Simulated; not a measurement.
# honeycomb BeO on Os(0001): work function and capacitance, part 5 of 5

Aim: how a film of honeycomb BeO changes the work function of Os(0001), and how thick it looks to a field.

Plane-wave DFT, PBEsol-D3(BJ), built-in PAW.

So far, work function, upper face (eV): step 2 (the bare metal) 5.51; step 3 (6 atoms, units 1) 4.99; step 10 (8 atoms, units 2) 5.28.

### Step 14. Relaxing in the field, 8 atoms, units 2, field -0.1 V/Å

The opposite sign, again from the field-free geometry; the difference of the two cancels what relaxes without a field.

input.yaml

```yaml
crystal:
  lattice:
    - [2.68, 0.0, 0.0]
    - [-1.34, 2.3209480821, 0.0]
    - [0.0, 0.0, 30.6056653321]
  atoms:
    - { symbol: Os, position: [0.3333333333, 0.6666666667, 0.2940632037] }
    - { symbol: Os, position: [0.0, 0.0, 0.3660070226] }
    - { symbol: Os, position: [0.3333333333, 0.6666666667, 0.4364195567] }
    - { symbol: Os, position: [0.0, 0.0, 0.5050041313] }
    - { symbol: O, position: [0.3333333333, 0.6666666667, 0.6143992666] }
    - { symbol: Be, position: [0.0, 0.0, 0.6139276184] }
    - { symbol: O, position: [0.6666666667, 0.3333333333, 0.7055905624] }
    - { symbol: Be, position: [0.3333333333, 0.6666666667, 0.7048827475] }
kpoints:
  mp_grid: { grid: [18, 18, 1] }
hamiltonian:
  xc: pbesol
  dispersion: d3bj
scf:
  occupations: { method: fermi_dirac, width: 0.1 }
  convergence: { dr2_threshold: 1.0e-10 }
efield:
  axis: 3
  dipole_correction: true
  ramp_position: 0.9552
  ramp_width: 0.0729
  amplitude: -0.1
relax:
  f_tol: 0.001
  max_steps: 60
  constraints: [{ sites: [0, 1] }]
output:
  write_potential: true
  write_density: true
  volumetric_format: npy
```

Run with:

```console
$ dft run input.yaml --threads 4 --pin off --max-ram 12288MiB --backend cpu --events-out ev --progress --plain --runs-dir out
```

Numbers of over 12 decimals in the logs are rounded to 6 here.

Log:

```text
[...]
Crystal: 8 atoms, lattice volume = 190.372 Å³
Basis set: ecut = 420 eV, 3769 PW (Γ), exchange–correlation on 36×36×432 points (8 copies of the dense FFT grid, shifted against one another)
Bands: 48, of which v1, the nominal top of the filled ones, is band 40 counted from 1 (39 counted from 0)
Symmetry: 6 space group operations
[...]
k-points: 37 of 324 (time reversal used)
[...]
atoms:
    - { symbol: Os, position: [0.333333, 0.666667, 0.2940632037] }
[...]
- { symbol: Os, position: [0.333333, 0.666667, 0.436423] }
[...]
- { symbol: O, position: [0.333333, 0.666667, 0.614657] }
    - { symbol: Be, position: [-9.085054217701609e-18, -2.0816681711721784e-17, 0.614042] }
    - { symbol: O, position: [0.666667, 0.333333, 0.705730] }
    - { symbol: Be, position: [0.333333, 0.666667, 0.704853] }
[key lines of the parts left out:]
SCF converged after 6 iterations
Free energy (F): -46311.822267 eV
Fermi energy:    5.661211 eV
Dipole field:    D = -0.039837 V/Å  (p = -0.041911 e·Å, saw-weighted, corrected)
```

The job ended after 40 s (4 threads of Arm Neoverse V1, shared host; peak memory 0.64 GiB).

Step by step:

```csv
step,energy less that of the first step (eV),largest force component (eV/Å)
1,0.0000,0.0448
2,0.0000,0.0406
3,-0.0002,0.0034
4,-0.0002,0.0007
```

Forces are held to the 6 operations that the run works with; a distortion that breaks them can't arise in this run.

Final coordinates:

```cif
data_structure
_symmetry_space_group_name_H-M 'P 1'
_symmetry_Int_Tables_number 1
_cell_length_a 2.6800
_cell_length_b 2.6800
_cell_length_c 30.6057
_cell_angle_alpha 90.000
_cell_angle_beta 90.000
_cell_angle_gamma 120.000
_cell_volume 190.37
loop_
_atom_site_label
_atom_site_type_symbol
_atom_site_fract_x
_atom_site_fract_y
_atom_site_fract_z
_atom_site_occupancy
Os1 Os 0.33333 0.66667 0.29406 1
Os2 Os 0.00000 0.00000 0.36601 1
Os3 Os 0.33333 0.66667 0.43642 1
Os4 Os 0.00000 0.00000 0.50501 1
O5 O 0.33333 0.66667 0.61466 1
Be6 Be 0.00000 0.00000 0.61404 1
O7 O 0.66667 0.33333 0.70573 1
Be8 Be 0.33333 0.66667 0.70485 1
```

The relaxation took 4 steps and lowered the energy by 2.1e-4 eV; the largest force on the free atoms ends at 7.3e-4 eV/Å.

The dipole is -0.0419 e·Å.

### Step 15. Film on the metal, relaxed, 10 atoms, units 3

System of this step: 3 units of honeycomb BeO on Os(0001). The cell holds 10 atoms: 4 Os, 3 O and 3 Be. Cell: a = 2.680 Å, b = 2.680 Å, c = 33.506 Å, α = 90.0°, β = 90.0°, γ = 120.0°. Regions: metal, 4 atoms (4 Os); film, 6 atoms (3 O and 3 Be). Vacuum lies along c.

The next thickness, treated alike, to see whether the work function has settled and what the added layers screen.

input.yaml

```yaml
crystal:
  lattice:
    - [2.68, 0.0, 0.0]
    - [-1.34, 2.3209480821, 0.0]
    - [0.0, 0.0, 33.5056653321]
  atoms:
    - { symbol: Os, position: [0.33333333, 0.66666667, 0.2686112904] }
    - { symbol: Os, position: [0.0, 0.0, 0.33432819] }
    - { symbol: Os, position: [0.33333333, 0.66666667, 0.4000450895] }
    - { symbol: Os, position: [0.0, 0.0, 0.4657619891] }
    - { symbol: O, position: [0.33333334, 0.66666666, 0.5582836558] }
    - { symbol: Be, position: [0.0, 0.0, 0.5582836558] }
    - { symbol: O, position: [0.66666667, 0.33333333, 0.6448361827] }
    - { symbol: Be, position: [0.33333334, 0.66666666, 0.6448361827] }
    - { symbol: O, position: [0.33333334, 0.66666666, 0.7313887096] }
    - { symbol: Be, position: [0.0, 0.0, 0.7313887096] }
kpoints:
  mp_grid: { grid: [18, 18, 1] }
hamiltonian:
  xc: pbesol
  dispersion: d3bj
scf:
  occupations: { method: fermi_dirac, width: 0.1 }
  convergence: { dr2_threshold: 1.0e-09 }
efield:
  axis: 3
  dipole_correction: true
  ramp_position: 0.97
  ramp_width: 0.06
relax:
  f_tol: 0.005
  max_steps: 90
  constraints: [{ sites: [0, 1] }]
output:
  write_potential: true
  write_density: true
  volumetric_format: npy
```

Log:

```text
[...]
Crystal: 10 atoms, lattice volume = 208.410 Å³
Basis set: ecut = 420 eV, 4137 PW (Γ), exchange–correlation on 36×36×450 points (8 copies of the dense FFT grid, shifted against one another)
Bands: 54, of which v1, the nominal top of the filled ones, is band 44 counted from 1 (43 counted from 0)
Symmetry: 6 space group operations
[...]
- { symbol: Os, position: [0.333333, 0.666667, 0.398650] }
[...]
- { symbol: O, position: [0.333333, 0.666667, 0.560941] }
[...]
- { symbol: O, position: [0.666667, 0.333333, 0.643208] }
    - { symbol: Be, position: [0.333333, 0.666667, 0.643126] }
    - { symbol: O, position: [0.333333, 0.666667, 0.727142] }
    - { symbol: Be, position: [-3.812807363750321e-17, -1.850371700815437e-17, 0.726764] }
[key lines of the parts left out:]
SCF converged after 9 iterations
Free energy (F): -46965.975083 eV
Fermi energy:    5.621545 eV
Dipole field:    D = 0.017994 V/Å  (p = 0.020724 e·Å, saw-weighted, corrected)
Work function:   Φ+ = 4.9542 eV   Φ− = 5.5571 eV
```

The job ended after 84 s (4 threads; peak memory 0.73 GiB).

Step by step:

```csv
step,energy less that of the first step (eV),largest force component (eV/Å)
1,0.0000,1.4912
2,-0.0821,1.0648
3,-0.1136,0.0806
4,-0.1179,0.1288
5,-0.1185,0.0038
6,-0.1186,0.0054
7,-0.1186,0.0045
```

The run keeps the 6 symmetry operations that it works with, so distortions that break them were not tested.

The atoms that moved most (Å):

```csv
atom,dx,dy,dz,length
Be10,0.000,0.000,-0.155,0.155
Os4,0.000,0.000,-0.150,0.150
O9,0.000,0.000,-0.142,0.142
O5,0.000,0.000,0.089,0.089
Be6,0.000,0.000,0.075,0.075
Be8,0.000,0.000,-0.057,0.057
O7,0.000,0.000,-0.055,0.055
Os3,0.000,0.000,-0.047,0.047
```

Running mean over 2.202 and then 2.9 Å of the planar mean; the ramp of the sawtooth is left out. The electron's electrostatic potential energy less the Fermi level by z:

```csv
z (Å),electron's electrostatic potential energy less the Fermi level (eV)
4,5.55
5,5.52
6,4.95
7,1.43
8,-4.67
9,-10.4
10,-13.0
11,-13.5
12,-13.7
13,-14.0
14,-14.0
15,-12.7
16,-8.20
17,-4.41
18,-2.87
19,-3.24
20,-3.44
21,-3.26
22,-3.09
23,-3.19
24,-3.01
25,-1.60
26,1.69
27,4.46
28,4.94
29,4.95
30,4.95
```

The relaxation took 7 steps and lowered the energy by 0.12 eV; the largest force on the free atoms ends at 0.0045 eV/Å.

By hand: a sheet of dipoles makes a step −p/(ε₀A) in the electron's potential. With e/ε₀ = 180.95 V·Å, p = 0.02072 e·Å and A = 6.22 Å², that is −180.95 × (0.02072) / 6.22 = -0.603 eV, and the two vacuum levels of the run differ by -0.603 eV.

The work function is now 4.95 eV, -0.56 eV from the bare metal.

### Step 16. Single point, 10 atoms, units 3, field 0.1 V/Å

input.yaml

```yaml
crystal:
  lattice:
    - [2.68, 0.0, 0.0]
    - [-1.34, 2.3209480821, 0.0]
    - [0.0, 0.0, 33.5056653321]
  atoms:
    - { symbol: Os, position: [0.3333333333, 0.6666666667, 0.2686112904] }
    - { symbol: Os, position: [0.0, 0.0, 0.33432819] }
    - { symbol: Os, position: [0.3333333333, 0.6666666667, 0.3986495868] }
    - { symbol: Os, position: [0.0, 0.0, 0.4612843434] }
    - { symbol: O, position: [0.3333333333, 0.6666666667, 0.5609411946] }
    - { symbol: Be, position: [0.0, 0.0, 0.5605076416] }
    - { symbol: O, position: [0.6666666667, 0.3333333333, 0.6432084598] }
    - { symbol: Be, position: [0.3333333333, 0.6666666667, 0.6431262122] }
    - { symbol: O, position: [0.3333333333, 0.6666666667, 0.7271418953] }
    - { symbol: Be, position: [0.0, 0.0, 0.726764189] }
kpoints:
  mp_grid: { grid: [18, 18, 1] }
hamiltonian:
  xc: pbesol
  dispersion: d3bj
scf:
  occupations: { method: fermi_dirac, width: 0.1 }
  convergence: { dr2_threshold: 1.0e-10 }
efield:
  axis: 3
  dipole_correction: true
  ramp_position: 0.9554
  ramp_width: 0.0703
  amplitude: 0.1
output:
  write_potential: true
  write_density: true
  volumetric_format: npy
```

Log:

```text
[...]
Crystal: 10 atoms, lattice volume = 208.410 Å³
Basis set: ecut = 420 eV, 4137 PW (Γ)
Bands: 54, of which v1, the nominal top of the filled ones, is band 44 counted from 1 (43 counted from 0)
Symmetry: 6 space group operations
[...]
k-points: 37 of 324 (time reversal used)
[...]
k-point 0: bands = [... 40 lower, 3.2816, 3.3281, 3.3281, 4.7704, 4.7704, 4.8967, 5.8439, 6.0787, ... 6 higher]
  k-point 1: bands = [... 40 lower, 3.2249, 3.2787, 3.3464, 4.5689, 4.7165, 4.8683, 5.3949, 6.0352, ... 6 higher]
  k-point 2: bands = [... 40 lower, 3.1639, 3.3985, 3.6385, 4.1163, 4.5521, 4.6263, 5.1101, 5.9284, ... 6 higher]
  k-point 36: bands = [... 40 lower, 3.7482, 3.9554, 4.7108, 6.4377, 6.4529, 6.5214, 7.2427, 7.3365, ... 6 higher]
[key lines of the parts left out:]
SCF converged after 23 iterations
Free energy (F): -46965.979788 eV
Fermi energy:    5.520944 eV
Dipole field:    D = 0.064805 V/Å  (p = 0.074639 e·Å, saw-weighted, corrected)
```

Run time: 30 s. Hardware: 4 threads; peak memory 0.79 GiB; 1.9 min of CPU time.

The dipole is 0.0746 e·Å.

### Step 17. Single point, 10 atoms, units 3, field -0.1 V/Å

Edit input.yaml of step 16 so:

```diff
@@ -29,3 +29,3 @@
   ramp_width: 0.0703
-  amplitude: 0.1
+  amplitude: -0.1
 output:
```

Log:

```text
[...]
Crystal: 10 atoms, lattice volume = 208.410 Å³
Basis set: ecut = 420 eV, 4137 PW (Γ)
Bands: 54, of which v1, the nominal top of the filled ones, is band 44 counted from 1 (43 counted from 0)
Symmetry: 6 space group operations
[...]
k-points: 37 of 324 (time reversal used)
[...]
k-point 0: bands = [... 40 lower, 3.2215, 3.4357, 3.4357, 4.9612, 4.9612, 5.0984, 6.0290, 6.2696, ... 6 higher]
  k-point 1: bands = [... 40 lower, 3.3194, 3.3905, 3.5372, 4.7620, 4.9074, 5.0699, 5.5753, 6.2261, ... 6 higher]
  k-point 2: bands = [... 40 lower, 3.3473, 3.5893, 3.8292, 4.3096, 4.7462, 4.8172, 5.2927, 6.1193, ... 6 higher]
  k-point 36: bands = [... 40 lower, 3.6463, 4.1461, 4.9018, 6.6322, 6.6401, 6.7124, 7.4329, 7.5281, ... 6 higher]
[key lines of the parts left out:]
SCF converged after 21 iterations
Free energy (F): -46965.975642 eV
Fermi energy:    5.711053 eV
Dipole field:    D = -0.028755 V/Å  (p = -0.033119 e·Å, saw-weighted, corrected)
```

Wall time 25 s (4 threads); peak memory 0.79 GiB.

The dipole is -0.0331 e·Å.

### Step 18. Field on, atoms free, 10 atoms, units 3, field 0.1 V/Å

The same pair of relaxations in the field for this thickness.

Edit input.yaml of step 17 so:

```diff
@@ -29,3 +29,7 @@
   ramp_width: 0.0703
-  amplitude: -0.1
+  amplitude: 0.1
+relax:
+  f_tol: 0.001
+  max_steps: 60
+  constraints: [{ sites: [0, 1] }]
 output:
```

Log:

```text
[...]
Crystal: 10 atoms, lattice volume = 208.410 Å³
Basis set: ecut = 420 eV, 4137 PW (Γ), exchange–correlation on 36×36×450 points (8 copies of the dense FFT grid, shifted against one another)
Bands: 54, of which v1, the nominal top of the filled ones, is band 44 counted from 1 (43 counted from 0)
Symmetry: 6 space group operations
[...]
atoms:
    - { symbol: Os, position: [0.333333, 0.666667, 0.268611] }
[...]
- { symbol: Os, position: [0.333333, 0.666667, 0.398649] }
[...]
- { symbol: O, position: [0.333333, 0.666667, 0.560724] }
[...]
- { symbol: O, position: [0.666667, 0.333333, 0.643087] }
    - { symbol: Be, position: [0.333333, 0.666667, 0.643169] }
    - { symbol: O, position: [0.333333, 0.666667, 0.726881] }
[...]
[key lines of the parts left out:]
SCF converged after 8 iterations
Free energy (F): -46965.980161 eV
Fermi energy:    5.582764 eV
Dipole field:    D = 0.070155 V/Å  (p = 0.080801 e·Å, saw-weighted, corrected)
```

It took 58 s on 4 threads; peak memory 0.71 GiB.

The relaxation took 4 steps and lowered the energy by 3.1e-4 eV; the largest force on the free atoms ends at 4.8e-4 eV/Å.

The dipole is 0.0808 e·Å.

### Step 19. Field on, atoms free, 10 atoms, units 3, field -0.1 V/Å

The opposite sign, again from the field-free geometry; the difference of the two cancels what relaxes without a field.

Edit input.yaml of step 18 so:

```diff
@@ -29,3 +29,3 @@
   ramp_width: 0.0703
-  amplitude: 0.1
+  amplitude: -0.1
 relax:
```

Log:

```text
[...]
Crystal: 10 atoms, lattice volume = 208.410 Å³
Basis set: ecut = 420 eV, 4137 PW (Γ), exchange–correlation on 36×36×450 points (8 copies of the dense FFT grid, shifted against one another)
Bands: 54, of which v1, the nominal top of the filled ones, is band 44 counted from 1 (43 counted from 0)
Symmetry: 6 space group operations
[...]
- { symbol: O, position: [0.333333, 0.666667, 0.561168] }
    - { symbol: Be, position: [-7.23706495494336e-18, -2.0354088784902415e-17, 0.560610] }
    - { symbol: O, position: [0.666667, 0.333333, 0.643264] }
    - { symbol: Be, position: [0.333333, 0.666667, 0.643018] }
    - { symbol: O, position: [0.333333, 0.666667, 0.727360] }
    - { symbol: Be, position: [-7.26647739016949e-18, -2.0354088784902415e-17, 0.726848] }
[key lines of the parts left out:]
SCF converged after 7 iterations
Free energy (F): -46965.976017 eV
Fermi energy:    5.647967 eV
Dipole field:    D = -0.034171 V/Å  (p = -0.039356 e·Å, saw-weighted, corrected)
```

The job ended after 62 s (4 threads; peak memory 0.72 GiB; 4 min of CPU time).

The relaxation took 5 steps and lowered the energy by 3.1e-4 eV; the largest force on the free atoms ends at 9.0e-5 eV/Å.

The dipole is -0.0394 e·Å.

### Step 20. Work function against thickness

This step: plane-wave DFT, PBEsol-D3(BJ), built-in PAW; work function against the film's thickness.

The runs are now put side by side.

Work function, upper face against units of the film:

```csv
units of the film,"work function, upper face (eV)"
0.00,5.51
1.00,4.99
2.00,5.28
3.00,4.95
```

Table of dipole along the normal by units of the film:

```csv
units of the film,dipole along the normal (e·Å)
0.00,0.00163
1.00,0.0194
2.00,0.00966
3.00,0.0207
```

### Step 21. A changed input

This step: plane-wave DFT, PBEsol-D3(BJ), built-in PAW.

System of this step: 1 unit of honeycomb BeO on Os(0001). The cell holds 6 atoms: 4 Os, 1 O and 1 Be. Cell: a = 2.680 Å, b = 2.680 Å, c = 27.706 Å, α = 90.0°, β = 90.0°, γ = 120.0°. Regions: metal, 4 atoms (4 Os); film, 2 atoms (1 O and 1 Be). Vacuum lies along c.

An input spoilt on purpose, to show how the run answers: it repeats the earlier run at 0.1 V/Å, 1 unit with efield.amplitude from 0.1 to 0 and efield.dipole_correction from true to false, and scf.max_iter set to 100.

input.yaml

```yaml
crystal:
  lattice:
    - [2.68, 0.0, 0.0]
    - [-1.34, 2.3209480821, 0.0]
    - [0.0, 0.0, 27.7056653321]
  atoms:
    - { symbol: Os, position: [0.3333333333, 0.6666666667, 0.3248433088] }
    - { symbol: Os, position: [0.0, 0.0, 0.4043176119] }
    - { symbol: Os, position: [0.3333333333, 0.6666666667, 0.4821146448] }
    - { symbol: Os, position: [0.0, 0.0, 0.5578886163] }
    - { symbol: O, position: [0.3333333333, 0.6666666667, 0.6806512363] }
    - { symbol: Be, position: [0.0, 0.0, 0.6797396654] }
kpoints:
  mp_grid: { grid: [18, 18, 1] }
hamiltonian:
  xc: pbesol
  dispersion: d3bj
scf:
  occupations: { method: fermi_dirac, width: 0.1 }
  convergence: { dr2_threshold: 1.0e-10 }
  max_iter: 100
efield:
  axis: 3
  dipole_correction: false
  ramp_position: 0.9562
  ramp_width: 0.0748
  amplitude: 0
output:
  write_potential: true
  write_density: true
  volumetric_format: npy
```

Log:

```text
Error: invalid value for `efield.amplitude`: is zero with dipole_correction: false — the section would apply nothing; set a non-zero amplitude, enable dipole_correction, or remove the block
```

Run time: 0.03 s. Hardware: 4 threads; peak memory 0.03 GiB.

The program refused the input before any cycle.

The program's message: “Error: invalid value for `efield.amplitude`: is zero with dipole_correction: false — the section would apply nothing; set a non-zero amplitude, enable dipole_correction, or remove the block”

The fault put into the input: a field block that applies nothing.

### Step 22. The same run with other settings

Another changed input: it repeats the earlier run at 0.1 V/Å, 1 unit with scf.n_extra_bands to 16 and crystal.symmetry to detect: false.

Edit input.yaml of step 21 so:

```diff
@@ -12,2 +12,3 @@
     - { symbol: Be, position: [0.0, 0.0, 0.6797396654] }
+  symmetry: { detect: false }
 kpoints:
@@ -20,9 +21,9 @@
   convergence: { dr2_threshold: 1.0e-10 }
-  max_iter: 100
+  n_extra_bands: 16
 efield:
   axis: 3
-  dipole_correction: false
+  dipole_correction: true
   ramp_position: 0.9562
   ramp_width: 0.0748
-  amplitude: 0
+  amplitude: 0.1
 output:
```

Log:

```text
[...]
Crystal: 6 atoms, lattice volume = 172.333 Å³
Basis set: ecut = 420 eV, 3423 PW (Γ)
Bands: 52, of which v1, the nominal top of the filled ones, is band 36 counted from 1 (35 counted from 0)
Symmetry: 1 space group operations
k-points: 164 of 324 (time reversal used)
[...]
SCF iter   1: F=—  HF=-45660.583135 eV  |F-HF|=—  |Δ(HF+E_count)|=         —  Δρ=6.64e-2  dr2=1.03e1  ethr=3.10e-3  p=0.044 e·Å  D=4.63e-2 V/Å  ΔV_dip=-1.28 eV  dr2_dipole=3.70e-1  V_vac-E_F(+/−)=7.62/6.40 eV  ⟨swp⟩=9.2  Hψ=45332  notcnv=0  defer=530
[...]
SCF iter  15: F=-45657.657974 eV  HF=-45657.657974 eV  |F-HF|=2.18e-11  |Δ(HF+E_count)|=  9.46e-11  Δρ=5.91e-8  dr2=1.89e-11  ethr=1.00e-12  p=0.061 e·Å  D=6.36e-2 V/Å  ΔV_dip=-1.76 eV  dr2_dipole=3.63e-12  V_vac-E_F(+/−)=5.65/4.92 eV  ⟨swp⟩=17.5  Hψ=35680  notcnv=0
SCF 1 converged in 15 iterations: F = -45657.657974 eV  dr2 = 1.89e-11
[...]
SCF converged after 15 iterations
Free energy (F): -45657.657974 eV
[...]
Internal energy: -45657.552038 eV  (E = F + TS)
E sigma→0 (E₀):  -45657.605006 eV
Entropy (-TS):   -0.105936 eV (-17.656 meV/atom)
Fermi energy:    5.831189 eV
Dipole field:    D = 0.063608 V/Å  (p = 0.060578 e·Å, saw-weighted, corrected)
Work function:   not extracted (applied field tilts the vacuum); planar V_es + V_field profile in the machine report
[...]
--- Band table (eV; the first three rows and the last of 164) ---
  k-point 0: bands = [... 32 lower, 3.3783, 3.5553, 3.5553, 5.0819, 5.0819, 5.1751, 6.1173, 6.3894, ... 12 higher]
  k-point 1: bands = [... 32 lower, 3.4401, 3.5028, 3.6568, 4.8704, 5.0280, 5.1628, 5.6722, 6.3459, ... 12 higher]
  k-point 2: bands = [... 32 lower, 3.4565, 3.7100, 3.9489, 4.4170, 4.8409, 4.9375, 5.3963, 6.2391, ... 12 higher]
  k-point 163: bands = [... 32 lower, 5.7881, 6.2371, 7.2032, 7.3691, 7.9675, 8.2549, 8.5544, 8.8152, ... 12 higher]
```

The job ended after 73 s (4 threads; peak memory 1.6 GiB).

Numbers from this step:

| Item | Value |
| --- | --- |
| energy at zero smearing | -45657.6050 eV |
| dipole along the normal | 0.06058 e·Å |

```csv
quantity,this run,earlier run,difference
dipole along the normal (e·Å),0.06058,0.06058,2.7e-7
```

The dipole moves by under 0.5 % or 5e-5 e·Å.

### Step 23. What came out

```yaml
work_function_of_the_strained_metal: 5.51 eV
work_function_with_1_unit: 4.99 eV
work_function_with_2_units: 5.28 eV
work_function_with_3_units: 4.95 eV
vacuum_equivalent_thickness_1_units_atoms_held: -0.393 Å
vacuum_equivalent_thickness_1_units_atoms_relaxed: -0.872 Å
```

**Reading.** The thickest film changes the work function by -0.56 eV, to 4.95 eV; no ε of the film was obtained. The change has not levelled off over these thicknesses. A fall is what compression of the metal's electron tail, or electrons passing from film to metal, would give. In some field runs the program warns of electrons in the vacuum, so the response of those films is left out. Film thickness counts from the metal's top layer to the film's top atom, and the fit includes the thinnest film, which has no interior. The metal is strained by -2.2 % against its tabulated lattice to fit the film, and one registry was run.

[Logs are printed without paths, hosts, clocks, repeated set-up lines and the standing remarks that a program may print on its own settings, such as how far it seeks lower states.]

[Hosts, paths, dates, database ids (printed as entryN), source tags and the programs' standing remarks are cut or masked in the printed files.]

[Maps of the electrostatic potential energy from the program leave out the sawtooth potential of an applied field or a dipole correction, so their vacuum need not be flat; planar profiles and work functions include it.]
